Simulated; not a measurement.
# An extra electron or hole in a frame of Li+ TFSI- in sulfolane and ethyl methyl carbonate and propylene carbonate from 330 K (89 atoms), part 2 of 5

Does an extra electron or hole in a frame of Li+ TFSI- in sulfolane and ethyl methyl carbonate and propylene carbonate from 330 K (89 atoms) stay spread out, or do the atoms trap it?

Kohn-Sham DFT, r2SCAN+D4, PAW (set soft_2), plane waves.

The cell: 17 O, 4 S, 22 C, 38 H, 1 N, 6 F and 1 Li. The network of contacts between molecules at the start is that of the classical potential that made the cell. Sampling is at Γ alone, for a cell whose shortest periodic width is 10 Å. The liquid is relaxed first.

So far. Step 2 (Single point at the start): The r.m.s. force at the start is 1.1 eV/Å.

## (3) Relaxation

With the cell held, the atoms are moved downhill towards a nearby minimum.

input.yaml

```yaml
crystal:
  lattice:
    - [10.11785, 0.0, 0.0]
    - [0.0, 10.11785, 0.0]
    - [0.0, 0.0, 10.11785]
  atoms:
    [... the 89 atom lines of step 2 ...]
kpoints:
  mp_grid: { grid: [1, 1, 1] }
hamiltonian:
  xc: r2scan
  dispersion: d4
scf:
  occupations: { method: fermi_dirac, width: 0.05 }
output:
  forces: true
relax:
  f_tol: 0.06
  max_steps: 150
```

Started as:

```bash
$ dft run input.yaml --threads 4 --pin off --max-ram 8192MiB --backend cpu --events-out ev --progress --plain --runs-dir out
```

Numbers of over 12 decimals in the logs are rounded to 6 here.

Output:

```text
[...]
Crystal: 89 atoms, lattice volume = 1035.773 Å³
Basis set: ecut = 500 eV, 26193 PW (Γ), exchange–correlation on 300×300×300 points (64 copies of the dense FFT grid, shifted against one another)
Bands: 240, of which v1, the nominal top of the filled ones, is band 151 counted from 1 (150 counted from 0)
Symmetry: 1 space group operations
[...]
k-points: 1
[...]
SCF iter   1: F=—  HF=-24871.198549 eV  |F-HF|=—  |Δ(HF+E_count)|=         —  Δρ=1.03e-2  dr2=1.38e0  dr2_τ=7.48e0  ethr=1.77e-3  ⟨swp⟩=7.0  Hψ=1150  notcnv=0  defer=32
[...]
SCF iter   8: F=-24870.508439 eV  HF=-24870.508434 eV  |F-HF|=5.82e-6  |Δ(HF+E_count)|=   2.54e-5  Δρ=2.30e-5  dr2=5.41e-6  dr2_τ=6.62e-7  ethr=9.91e-9  ⟨swp⟩=4.0  Hψ=571  notcnv=0
SCF 1 converged in 8 iterations: F = -24870.508439 eV  dr2 = 5.41e-6
[...]
relax step   1: F+E_penalty+E_count = -24870.50843933 eV  Δ(F+E_penalty+E_count) = +0.000e0 eV  max|allowed force component| = 4.103e0 eV/Å  Δτ_max = 0.0000 Å  (8 SCF iters, dr2 threshold 9.00e-5 eV, accepted)
[... from here on, the SCF cycles and remarks between the steps are left out ...]
relax step   2: F+E_penalty+E_count = -24874.04598336 eV  Δ(F+E_penalty+E_count) = -3.538e0 eV  max|allowed force component| = 1.796e0 eV/Å  Δτ_max = 0.1945 Å  (7 SCF iters, dr2 threshold 1.00e-4 eV, accepted)
relax step   3: F+E_penalty+E_count = -24874.82761782 eV  Δ(F+E_penalty+E_count) = -7.816e-1 eV  max|allowed force component| = 1.249e0 eV/Å  Δτ_max = 0.1941 Å  (7 SCF iters, dr2 threshold 1.00e-4 eV, accepted)
relax step   4: F+E_penalty+E_count = -24875.12440901 eV  Δ(F+E_penalty+E_count) = -2.968e-1 eV  max|allowed force component| = 5.848e-1 eV/Å  Δτ_max = 0.1735 Å  (7 SCF iters, dr2 threshold 1.00e-4 eV, accepted)
relax step   5: F+E_penalty+E_count = -24875.27195436 eV  Δ(F+E_penalty+E_count) = -1.475e-1 eV  max|allowed force component| = 4.665e-1 eV/Å  Δτ_max = 0.1851 Å  (7 SCF iters, dr2 threshold 7.50e-5 eV, accepted)
relax step   6: F+E_penalty+E_count = -24875.35476352 eV  Δ(F+E_penalty+E_count) = -8.281e-2 eV  max|allowed force component| = 4.105e-1 eV/Å  Δτ_max = 0.1691 Å  (7 SCF iters, dr2 threshold 4.77e-5 eV, accepted)
relax step   7: F+E_penalty+E_count = -24875.43180282 eV  Δ(F+E_penalty+E_count) = -7.704e-2 eV  max|allowed force component| = 4.965e-1 eV/Å  Δτ_max = 0.1951 Å  (7 SCF iters, dr2 threshold 1.00e-4 eV, accepted)
relax step   8: F+E_penalty+E_count = -24875.47978702 eV  Δ(F+E_penalty+E_count) = -4.798e-2 eV  max|allowed force component| = 7.013e-1 eV/Å  Δτ_max = 0.1950 Å  (7 SCF iters, dr2 threshold 1.00e-4 eV, accepted)
relax step   9: F+E_penalty+E_count = -24875.53550857 eV  Δ(F+E_penalty+E_count) = -5.572e-2 eV  max|allowed force component| = 4.676e-1 eV/Å  Δτ_max = 0.1117 Å  (7 SCF iters, dr2 threshold 1.00e-4 eV, accepted)
relax step  10: F+E_penalty+E_count = -24875.60380530 eV  Δ(F+E_penalty+E_count) = -6.830e-2 eV  max|allowed force component| = 5.227e-1 eV/Å  Δτ_max = 0.1775 Å  (7 SCF iters, dr2 threshold 9.72e-5 eV, accepted)
relax step  11: F+E_penalty+E_count = -24875.63546810 eV  Δ(F+E_penalty+E_count) = -3.166e-2 eV  max|allowed force component| = 7.107e-1 eV/Å  Δτ_max = 0.1863 Å  (7 SCF iters, dr2 threshold 1.00e-4 eV, accepted)
relax step  12: F+E_penalty+E_count = -24875.66398195 eV  Δ(F+E_penalty+E_count) = -2.851e-2 eV  max|allowed force component| = 6.804e-1 eV/Å  Δτ_max = 0.0924 Å  (6 SCF iters, dr2 threshold 1.00e-4 eV, accepted)
relax step  13: F+E_penalty+E_count = -24875.69886235 eV  Δ(F+E_penalty+E_count) = -3.488e-2 eV  max|allowed force component| = 3.451e-1 eV/Å  Δτ_max = 0.1283 Å  (6 SCF iters, dr2 threshold 1.00e-4 eV, accepted)
relax step  14: F+E_penalty+E_count = -24875.72388683 eV  Δ(F+E_penalty+E_count) = -2.502e-2 eV  max|allowed force component| = 2.397e-1 eV/Å  Δτ_max = 0.1917 Å  (7 SCF iters, dr2 threshold 3.06e-5 eV, accepted)
relax step  15: F+E_penalty+E_count = -24875.73913391 eV  Δ(F+E_penalty+E_count) = -1.525e-2 eV  max|allowed force component| = 3.521e-1 eV/Å  Δτ_max = 0.1956 Å  (7 SCF iters, dr2 threshold 1.48e-5 eV, accepted)
relax step  16: F+E_penalty+E_count = -24875.75696172 eV  Δ(F+E_penalty+E_count) = -1.783e-2 eV  max|allowed force component| = 3.013e-1 eV/Å  Δτ_max = 0.0942 Å  (6 SCF iters, dr2 threshold 5.99e-5 eV, accepted)
relax step  17: F+E_penalty+E_count = -24875.78593011 eV  Δ(F+E_penalty+E_count) = -2.897e-2 eV  max|allowed force component| = 2.878e-1 eV/Å  Δτ_max = 0.1689 Å  (7 SCF iters, dr2 threshold 6.65e-5 eV, accepted)
relax step  18: F+E_penalty+E_count = -24875.81140989 eV  Δ(F+E_penalty+E_count) = -2.548e-2 eV  max|allowed force component| = 3.719e-1 eV/Å  Δτ_max = 0.1964 Å  (7 SCF iters, dr2 threshold 6.06e-5 eV, accepted)
relax step  19: F+E_penalty+E_count = -24875.81497913 eV  Δ(F+E_penalty+E_count) = -3.569e-3 eV  max|allowed force component| = 5.623e-1 eV/Å  Δτ_max = 0.1940 Å  (7 SCF iters, dr2 threshold 1.00e-4 eV, accepted)
relax step  20: F+E_penalty+E_count = -24875.84340790 eV  Δ(F+E_penalty+E_count) = -2.843e-2 eV  max|allowed force component| = 4.498e-1 eV/Å  Δτ_max = 0.0477 Å  (5 SCF iters, dr2 threshold 1.00e-4 eV, accepted)
relax step  21: F+E_penalty+E_count = -24875.82708717 eV  Δ(F+E_penalty+E_count) = +1.632e-2 eV  max|allowed force component| = 9.310e-1 eV/Å  Δτ_max = 0.2000 Å  (7 SCF iters, dr2 threshold 1.00e-4 eV, rejected (line search))
relax step  22: F+E_penalty+E_count = -24875.87062637 eV  Δ(F+E_penalty+E_count) = -2.722e-2 eV  max|allowed force component| = 1.053e-1 eV/Å  Δτ_max = 0.0967 Å  (10 SCF iters, accepted)
relax step  23: F+E_penalty+E_count = -24875.88313093 eV  Δ(F+E_penalty+E_count) = -1.250e-2 eV  max|allowed force component| = 6.137e-2 eV/Å  Δτ_max = 0.0971 Å  (9 SCF iters, accepted)
relax step  24: F+E_penalty+E_count = -24875.89880196 eV  Δ(F+E_penalty+E_count) = -1.567e-2 eV  max|allowed force component| = 1.452e-1 eV/Å  Δτ_max = 0.1454 Å  (10 SCF iters, accepted)
relax step  25: F+E_penalty+E_count = -24875.90917531 eV  Δ(F+E_penalty+E_count) = -1.037e-2 eV  max|allowed force component| = 3.591e-1 eV/Å  Δτ_max = 0.1949 Å  (8 SCF iters, dr2 threshold 7.16e-6 eV, accepted)
relax step  26: F+E_penalty+E_count = -24875.91598156 eV  Δ(F+E_penalty+E_count) = -6.806e-3 eV  max|allowed force component| = 2.034e-1 eV/Å  Δτ_max = 0.0442 Å  (5 SCF iters, dr2 threshold 1.00e-4 eV, accepted)
relax step  27: F+E_penalty+E_count = -24875.92360344 eV  Δ(F+E_penalty+E_count) = -7.622e-3 eV  max|allowed force component| = 8.424e-2 eV/Å  Δτ_max = 0.0887 Å  (7 SCF iters, dr2 threshold 1.33e-5 eV, accepted)
relax step  28: F+E_penalty+E_count = -24875.92713886 eV  Δ(F+E_penalty+E_count) = -3.535e-3 eV  max|allowed force component| = 5.155e-2 eV/Å  Δτ_max = 0.0609 Å  (9 SCF iters, accepted)
[...]
SCF iter   2: F=-24875.927139 eV  HF=-24875.927139 eV  |F-HF|=7.01e-8  |Δ(HF+E_count)|=   6.41e-8  Δρ=8.57e-7  dr2=1.41e-8  dr2_τ=1.67e-9  ethr=1.85e-11  ⟨swp⟩=4.0  Hψ=646  notcnv=0
SCF 29 converged in 2 iterations: F = -24875.927139 eV  dr2 = 1.41e-8
SCF converged after 2 iterations
Free energy (F): -24875.927139 eV
[...]
Internal energy: -24875.927139 eV  (E = F + TS)
E sigma→0 (E₀):  -24875.927139 eV
Fermi energy:    1.773863 eV
[...]
Σ components = -24875.927139   (vs F -24875.927139, Δ=0.00e0)
--- Forces (eV/Å), atoms counted from 1 ---
  atom   1  O      0.02177602    -0.04794656    -0.04835992
  atom   2  S      0.00806858     0.02170382     0.05155534
  atom   3  O     -0.03611489     0.04576292    -0.02175996
  atom   4  C      0.00336869    -0.00717261     0.00345365
[...]
atom  89  Li    -0.00367832    -0.00249803    -0.00816304
  max |Σ_I F_I| component: 5.88e-5 eV/Å
--- Relaxed structure (28 steps of the walk, 27 accepted, 0 SCFs on fresh bases) ---
  F+E_penalty+E_count = -24875.92713886 eV   max|allowed force component| = 5.155e-2 eV/Å
  atoms:
    - { symbol: O, position: [0.436971, 0.169274, 0.993308] }
    - { symbol: S, position: [0.472606, 0.067830, 0.898337] }
    - { symbol: O, position: [0.551073, 0.957027, 0.944173] }
    - { symbol: C, position: [0.326713, 1.008684, 0.813317] }
[...]
- { symbol: Li, position: [-0.071252, 0.648903, 0.395403] }
```

It took 10 min on 4 threads of Arm Neoverse V1, shared host; peak memory 2.6 GiB; 40 min of CPU time.

The relaxation converged after 28 steps, 5.42 eV below its start, with a largest force component of 0.052 eV/Å.

## (4) Single point at the relaxed geometry

One more single point at the end of the walk gives the fuller output and checks the residual forces.

input.yaml

```yaml
crystal:
  lattice:
    - [10.11785, 0.0, 0.0]
    - [0.0, 10.11785, 0.0]
    - [0.0, 0.0, 10.11785]
  atoms:
    - { symbol: O, position: [0.43697, 0.16927, 0.99331] }
    - { symbol: S, position: [0.47261, 0.06783, 0.89834] }
    - { symbol: O, position: [0.55107, 0.95703, 0.94417] }
    - { symbol: C, position: [0.32671, 0.00868, 0.81332] }
    - { symbol: C, position: [0.36059, 0.01968, 0.66669] }
    - { symbol: C, position: [0.44052, 0.14759, 0.65126] }
    [... 77 atom lines left out ...]
    - { symbol: H, position: [0.46644, 0.57748, 0.9102] }
    - { symbol: H, position: [0.3908, 0.56857, 0.06838] }
    - { symbol: H, position: [0.63614, 0.41336, 0.98291] }
    - { symbol: H, position: [0.47595, 0.4218, 0.23945] }
    - { symbol: H, position: [0.57133, 0.28768, 0.17415] }
    - { symbol: Li, position: [0.92875, 0.6489, 0.3954] }
kpoints:
  mp_grid: { grid: [1, 1, 1] }
hamiltonian:
  xc: r2scan
  dispersion: d4
scf:
  occupations: { method: fermi_dirac, width: 0.05 }
output:
  forces: true
  stress: true
  populations: true
  dos:
    method: { smearing: { sigma: 0.08 } }
    de: 0.1
    projected: { site_lists: { C: [C], F: [F], H: [H], Li: [Li], "N": ["N"] } }
  eigenvalues: true
  write_density: true
  write_potential: true
  volumetric_format: npy
```

Output:

```text
[...]
Crystal: 89 atoms, lattice volume = 1035.773 Å³
Basis set: ecut = 500 eV, 26193 PW (Γ), exchange–correlation on 300×300×300 points (64 copies of the dense FFT grid, shifted against one another)
Bands: 240, of which v1, the nominal top of the filled ones, is band 151 counted from 1 (150 counted from 0)
Symmetry: 1 space group operations
[...]
k-points: 1
[...]
SCF iter   1: F=—  HF=-24876.585189 eV  |F-HF|=—  |Δ(HF+E_count)|=         —  Δρ=9.90e-3  dr2=1.15e0  dr2_τ=7.52e0  ethr=1.77e-3  ⟨swp⟩=7.0  Hψ=1166  notcnv=0  defer=39
[...]
SCF iter  10: F=-24875.927146 eV  HF=-24875.927146 eV  |F-HF|=1.05e-7  |Δ(HF+E_count)|=   1.12e-6  Δρ=2.83e-6  dr2=8.64e-8  dr2_τ=9.20e-9  ethr=3.31e-11  ⟨swp⟩=20.0  Hψ=2263  notcnv=0
SCF 1 converged in 10 iterations: F = -24875.927146 eV  dr2 = 8.64e-8
[...]
WARN: The input density's exchange-correlation potential varies sharply where the density is thin. Do not read a vacuum level from v_tot or v_xc, or from such a field of the output density. On a cell that repeats whose density bears no net charge and no dipole along the vacuum's axis use v_es (v_loc + v_h of the components); [...]
SCF converged after 10 iterations
Free energy (F): -24875.927146 eV
[...]
Internal energy: -24875.927146 eV  (E = F + TS)
E sigma→0 (E₀):  -24875.927146 eV
Fermi energy:    1.773719 eV
[...]
--- Forces (eV/Å), atoms counted from 1 ---
  atom   1  O      0.02200891    -0.04671726    -0.04736013
  atom   2  S      0.00369590     0.02300995     0.04885741
  atom   3  O     -0.03314143     0.04248338    -0.02008603
  atom   4  C      0.00370604    -0.00439348     0.00374546
  atom   5  C      0.00318623    -0.00135052     0.01395686
  atom   6  C      0.00153975    -0.00465356    -0.00690705
  atom   7  C      0.00000726    -0.01372611     0.00640611
  atom   8  H      0.01087909    -0.01103137    -0.00019604
  atom   9  H     -0.00458583     0.00782032    -0.00258774
  atom  10  H      0.00443632    -0.00337548     0.00389766
  atom  11  H     -0.00836127     0.00558974    -0.00111499
  atom  12  H     -0.00347614     0.00523782     0.00419954
  atom  13  H      0.00366756    -0.00346829     0.00315187
  atom  14  H     -0.00779266     0.00916454     0.00357533
[...]
atom  88  H     -0.00403197     0.01696951    -0.00127122
  atom  89  Li    -0.00394622    -0.00254756    -0.00799919
  max |Σ_I F_I| component: 4.29e-4 eV/Å
--- Stress (GPa, compression-positive) ---
       -0.405469       0.019330       0.119983
        0.019327      -0.582855      -0.064902
        0.119983      -0.064904      -0.373859
  P = ⅓ Tr σ = -0.4541 GPa (-4.541 kbar)
--- Band table (eV) ---
[...]
--- Löwdin populations: 89 sites ---
  site symbol       q [e]
     0      O      6.7847
     1      S      3.8769
     2      O      6.7772
[...]
88     Li      2.2443
  spilling = 0.015744 (of n_electrons = 302.000000)
```

Elapsed: 36 s, on 4 threads; peak memory 2.6 GiB.

The program notes that the exchange-correlation potential is rough where the density is thin.

Read from the output:

```yaml
free_energy: -24875.9271 eV
free_energy_per_atom: -279.5048 eV/atom
scf_cycles: 10
pressure: -0.4541 GPa
r_m_s_force_component: 0.01236 eV/Å
longest_force: 0.07007 eV/Å
fermi_energy: 1.774 eV
spacing_of_highest_filled_and_lowest_empty_level: 6.398 eV
spilling_of_the_projection: 0.01574
```

Löwdin charges by element and coordination (they lack the spilled electrons, 0.053 e an atom on average):

```tsv
element	coordination	atoms	mean charge (e)	spread	least	most
C	all	22	-0.0417	0.460	-0.469	0.775
C	3	3	0.768	0.0072	0.758	0.775
C	4	19	-0.170	0.353	-0.469	0.740
F	all	6	-0.226	0.0058	-0.234	-0.217
H	all	38	0.207	0.0144	0.186	0.235
Li	all	1	0.756	0	0.756	0.756
N	all	1	-0.938	0	-0.938	-0.938
O	all	17	-0.553	0.220	-0.806	-0.280
O	1	7	-0.725	0.103	-0.785	-0.473
O	2	10	-0.433	0.199	-0.806	-0.280
S	all	4	2.18	0.0614	2.12	2.25
```

Density of states as counts of states in windows of 1 eV (from the Fermi level), total and the larger projections:

```tsv
from (eV)	to (eV)	total	C p	H s	F p
-14	-13	1.2	0.3	0.2	0.0
-13	-12	12.6	2.6	1.3	3.1
-12	-11	17.4	4.1	2.4	4.0
-11	-10	8.8	2.7	0.7	0.2
-10	-9	18.3	6.3	1.8	0.3
-9	-8	25.0	4.2	1.6	8.6
-8	-7	35.1	10.5	3.9	8.9
-7	-6	21.5	7.8	3.5	4.0
-6	-5	34.7	14.7	6.6	0.3
-5	-4	27.2	3.4	2.0	0.7
-4	-3	20.3	2.4	1.3	0.1
-3	3	0.0	0.0	0.0	0.0
3	4	16.2	4.7	1.9	0.2
4	5	22.4	4.0	3.6	0.4
```

The curve was stored every 0.10 eV, coarse against its broadening of 0.08 eV, so these counts are rough.

Between -26 and -14 eV lie 58 more states.

The stored curve holds about 280 of the 302 electrons; the rest, give or take the few that broadening carries across the Fermi level, lie in deeper levels below its range.

Not all projections were asked for or kept, so they needn't add up to the total.

The levels nearest the highest filled one (over half full), pooled over k-points and spins:

```tsv
level less the highest filled one (eV)	occupation
-0.469	2
-0.391	2
-0.187	2
-0.138	2
-0.0736	2
0	2
6.40	0
6.50	0
6.72	0
6.89	0
6.95	0
7.09	0
```

Electrostatic potential energy in the ab plane at fractional z = 0.389, with atoms of H and S and O and C and F and Li within 0.2 Å of it. With pseudopotentials it is smooth inside the atoms' cores, unlike the true potential.

Ten even steps from '_' (-37 eV) to '@' (6 eV), each cell a mean:
```
@@@@@@@@@@@@@@@@@@@@@@@@@@@@@@@@@@@@@@@@@@@@%%++--##@@@@
@@@@@@@@@@@@@@@@@@@@@@@@@@@@@@@@@@@@@@@@@@@@@@%%%%@@@@@@
@@@@@@@@@@@@@@@@@@@@@@@@@@@@@@@@@@@@@@@@@@@@@@@@@@@@@@@@
####@@@@@@@@@@@@@@@@@@@@@@@@@@@@@@@@@@@@@@@@@@@@@@@@@@@@
==++%%@@@@@@@@@@@@@@@@@@@@@@@@@@@@@@@@@@@@@@@@@@@@@@@@%%
####@@@@@@@@@@@@@@@@@@@@@@@@@@@@@@@@@@@@@@@@@@@@@@@@@@%%
@@@@@@@@@@@@@@@@@@@@@@@@@@@@@@@@@@@@@@@@@@@@@@@@%%####%%
%%@@@@@@@@@@@@@@@@@@@@@@@@@@@@@@@@@@@@@@@@@@@@@@##--::==
%%@@@@@@@@@@@@@@@@@@@@@@@@@@@@@@@@@@@@@@@@@@@@@@**::..==
%%@@@@@@@@@@@@@@@@@@@@@@@@@@@@@@@@@@@@@@@@@@@@@@%%**++##
****%%%%####%%@@@@@@@@@@@@@@@@@@@@@@@@@@@@@@@@@@@@@@%%%%
____::==::::==##@@@@@@@@@@@@@@@@@@@@@@@@@@@@@@@@@@@@@@**
______________++%%@@@@@@@@@@@@@@@@@@@@@@@@@@@@@@@@@@@@++
==----________++%%@@@@@@@@@@@@@@@@@@@@@@@@@@@@@@@@@@@@%%
@@%%##==....--##%%@@@@@@@@@@@@@@@@@@@@@@@@@@@@@@@@@@@@@@
@@@@%%##**++##%%@@@@@@@@@@@@@@@@@@@@@@@@@@@@@@@@@@@@@@@@
@@@@%%==....==##%%@@@@@@@@@@@@@@@@@@@@@@@@@@@@@@@@@@@@@@
@@%%##::____..::..==@@@@@@@@@@@@@@@@@@@@@@@@@@@@@@@@@@@@
@@%%**--....::______##@@@@@@@@@@@@@@@@@@@@@@@@@@@@@@@@@@
@@@@##**######::..--%%@@@@@@@@@@@@@@@@@@@@@@@@@@@@@@@@@@
@@@@@@@@@@@@@@%%%%@@@@@@@@@@@@@@@@@@@@@@@@@@@@@@@@@@@@@@
@@@@@@@@@@@@@@@@@@@@@@@@@@@@@@@@@@@@@@@@@@@@@@@@@@@@@@@@
@@@@@@@@@@@@@@@@@@@@@@@@@@@@@@@@@@@@@@@@@@@@@@%%%%@@@@@@
@@@@@@@@@@@@@@@@@@@@@@@@@@@@@@@@@@@@@@@@@@@@%%==::**@@@@
```
Columns run along a (10.1 Å; values clipped at the 3rd and 97th percentile), rows up along b (10.1 Å). Atoms in or near the plane, at fractional coordinates: H at (0.86, 0.00), S at (0.17, 0.44), O at (0.03, 0.48), C at (0.17, 0.26), F at (0.29, 0.22), Li at (0.93, 0.65).

Valence density in the ab plane at fractional z = 0.389, with atoms of H and S and O and C and F and Li within 0.2 Å of it. It is the smooth field of the valence electrons, not physical close to the nuclei.

Values in units of 1e0 e/Å³, 13 rows by 16 columns, each cell a mean:
```
0.0 0.0 0.0 0.0 0.0 0.0 0.0 0.0 0.0 0.0 0.0 0.0 0.2 0.8 0.5 0.1
0.5 0.2 0.0 0.0 0.0 0.0 0.0 0.0 0.0 0.0 0.0 0.0 0.1 0.1 0.1 0.2
1.6 0.6 0.1 0.0 0.0 0.0 0.0 0.0 0.0 0.0 0.0 0.0 0.0 0.0 0.1 0.6
0.3 0.1 0.0 0.0 0.0 0.0 0.0 0.0 0.0 0.0 0.0 0.0 0.0 0.0 0.3 0.4
0.1 0.0 0.0 0.0 0.0 0.0 0.0 0.1 0.1 0.0 0.0 0.0 0.0 0.1 2.8 3.0
0.9 0.5 0.2 0.3 0.2 0.1 0.1 0.2 0.2 0.0 0.0 0.0 0.0 0.0 0.1 0.3
5.5 3.0 0.9 1.0 0.7 0.2 0.0 0.0 0.0 0.0 0.0 0.0 0.0 0.0 0.1 1.0
1.5 1.3 0.9 0.9 0.4 0.1 0.0 0.0 0.0 0.0 0.0 0.0 0.0 0.0 0.0 0.3
0.1 0.3 1.2 0.9 0.2 0.1 0.0 0.0 0.0 0.0 0.0 0.0 0.0 0.0 0.0 0.0
0.1 0.7 1.5 1.5 3.9 2.3 0.1 0.0 0.0 0.0 0.0 0.0 0.0 0.0 0.0 0.0
0.2 0.9 0.8 0.8 4.9 2.7 0.1 0.0 0.0 0.0 0.0 0.0 0.0 0.0 0.0 0.0
0.0 0.1 0.1 0.1 0.2 0.1 0.0 0.0 0.0 0.0 0.1 0.1 0.1 0.1 0.0 0.0
0.0 0.0 0.0 0.0 0.0 0.0 0.0 0.0 0.0 0.0 0.1 0.1 0.2 0.8 0.5 0.1
```
Columns run along a (10.1 Å), rows up along b (10.1 Å). Atoms in or near the plane, at fractional coordinates: H at (0.86, 0.00), S at (0.17, 0.44), O at (0.03, 0.48), C at (0.17, 0.26), F at (0.29, 0.22), Li at (0.93, 0.65).

The highest filled and lowest empty levels differ by 6.40 eV (at Γ alone); a semilocal functional tends to put such gaps too low. In a disordered cell it changes from sample to sample and from frame to frame. Mean Löwdin charges: C -0.04, F -0.23, H +0.21, Li +0.76, N -0.94, O -0.55 e (they miss 1.6 % of the electrons, so they add up to more than the cell's charge).

(Continued in part 3 of 5.)

[Logs are printed without paths, hosts, clocks, repeated set-up lines and the standing remarks that a program may print on its own settings, such as how far it seeks lower states.]

[Hosts, paths, dates, database ids (printed as entryN), source tags and the programs' standing remarks are cut or masked in the printed files.]
